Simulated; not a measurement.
# Calculated records

```cif
data_zrsi2p4
_symmetry_space_group_name_H-M 'P 1'
_symmetry_Int_Tables_number 1
_cell_length_a 3.5775
_cell_length_b 3.5775
_cell_length_c 27.5558
_cell_angle_alpha 90.000
_cell_angle_beta 90.000
_cell_angle_gamma 120.000
_cell_volume 305.43
loop_
_atom_site_label
_atom_site_type_symbol
_atom_site_fract_x
_atom_site_fract_y
_atom_site_fract_z
_atom_site_occupancy
P1 P 0.00000 0.00000 0.32661 1
Si2 Si 0.33333 0.66667 0.36226 1
P3 P 0.33333 0.66667 0.44312 1
Zr4 Zr 0.00000 0.00000 0.50000 1
P5 P 0.33333 0.66667 0.55688 1
Si6 Si 0.33333 0.66667 0.63774 1
P7 P 0.00000 0.00000 0.67339 1
_calc_subject 'ZrSi2P4 monolayer in a perpendicular field'
_calc_method 'plane-wave DFT, PBE-D3(BJ), built-in PAW (and 1 further level or step)'
_calc_program 'unnamed code'
_calc_settings_of_one_run 'cutoff 420 eV, 18×18×1 k-mesh, smearing width 0.02585 eV, 1 layers, stack ZrSi2P4 monolayer'
_calc_cost '4 runs, 3.6 min in all on 2 threads of Arm Neoverse V1, shared host (the runs of this entry)'
_calc_notes 'The program’s warnings: xc potential rough in thin density. The main runs have no spin polarisation; a magnetic state could lie lower and would change these results. Spin-orbit coupling is left out. The outer anions sit over the metal atoms, one of several polytypes of such layers and not the lowest for every compound.'
_calc_gap_without_field 'none'
_calc_work_function_upper_face '5.54 eV'
_calc_equivalent_conductor_thickness_atoms_held '11.5 Å'
```

[Logs are printed without paths, hosts, clocks, repeated set-up lines and the standing remarks that a program may print on its own settings, such as how far it seeks lower states.]

[Hosts, paths, dates, database ids (printed as entryN), source tags and the programs' standing remarks are cut or masked in the printed files.]

[Maps of the electrostatic potential energy from the program leave out the sawtooth potential of an applied field or a dipole correction, so their vacuum need not be flat; planar profiles and work functions include it.]
